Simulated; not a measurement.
# Calculated records

```json
{"subject": "CaMg2PN (built on the sites of a database entry of CaMg2N2): from the cell to its phonons", "lattice_ang": [[3.894, -0.0, -0.0], [-1.947, 3.3723, 0.0], [-0.0, -0.0, 6.4687]], "atoms": [["Ca", 1.0, 1.0, 0.5211], ["Mg", 0.3333, 0.6667, 0.8401], ["Mg", 0.6667, 0.3333, 0.1068], ["P", 0.3333, 0.6667, 0.2587], ["N", 0.6667, 0.3333, 0.7733]], "method": "DFT PBEsol, scalar-relativistic, plane waves, norm-conserving pseudopotentials", "program": "unnamed code", "settings_of_one_run": "cutoff 1142.88 eV, 10×10×4 k-mesh, 2×2×1 q-mesh, fixed occupations", "cost": "5 runs, 17 min in all on 8 threads of Arm Neoverse V2, shared host (the runs of this entry)", "notes": "The structure was built from a prototype and need not be the compound’s stable phase. The program’s warnings: phonon interpolation lacks quadrupole term. The q mesh is too sparse to interpolate, so only the solved wavevectors are given. The program warns that the interpolation holds no quadrupole term, so branches close to Γ can be off in this crystal. The starting cell was built on a prototype and not taken from a measurement, so the phase need not exist. With the macroscopic field of the longitudinal modes the top of the zone-centre spectrum lies at 494 cm⁻¹, against 420 cm⁻¹ without it. Averaged over orientations, the strongest Raman line at 532 nm and 300 K is at 289 cm⁻¹, among the modes without the field; their longitudinal partners can be Raman active too. The tensors are the static, non-resonant ones, while 532 nm light (2.33 eV) lies above the computed gap. With the field response the log warns that the k mesh is coarse for the force constants too, so the frequencies may not be converged. These are harmonic frequencies at zero temperature: anharmonic shifts, linewidths and thermal expansion are left out.", "results": {"space_group_after_relaxation_within_0p01_a": "P3m1", "volume_per_atom": "17.0 Å³", "gap_on_the_k_mesh": "0.781 eV", "highest_optical_mode_at_the_zone_centre_no_lo_to_term": "420 cm⁻¹", "top_of_the_zone_centre_spectrum_with_the_field": "494 cm⁻¹", "lowest_optical_zone_centre_mode": "169 cm⁻¹", "mean_high_frequency_dielectric_constant": "7.81", "mean_static_dielectric_constant": "18.7", "largest_born_charge_third_of_the_trace": "-3.06 e", "lowest_mode_on_the_q_mesh_acoustic_modes_at_gamma_apart": "70.7 cm⁻¹", "imaginary_modes_on_the_2x2x1_q_mesh": "none"}}
```

[Logs are printed without paths, hosts, clocks, repeated set-up lines and the standing remarks that a program may print on its own settings, such as how far it seeks lower states.]

[Hosts, paths, dates, database ids (printed as entryN), source tags and the programs' standing remarks are cut or masked in the printed files.]
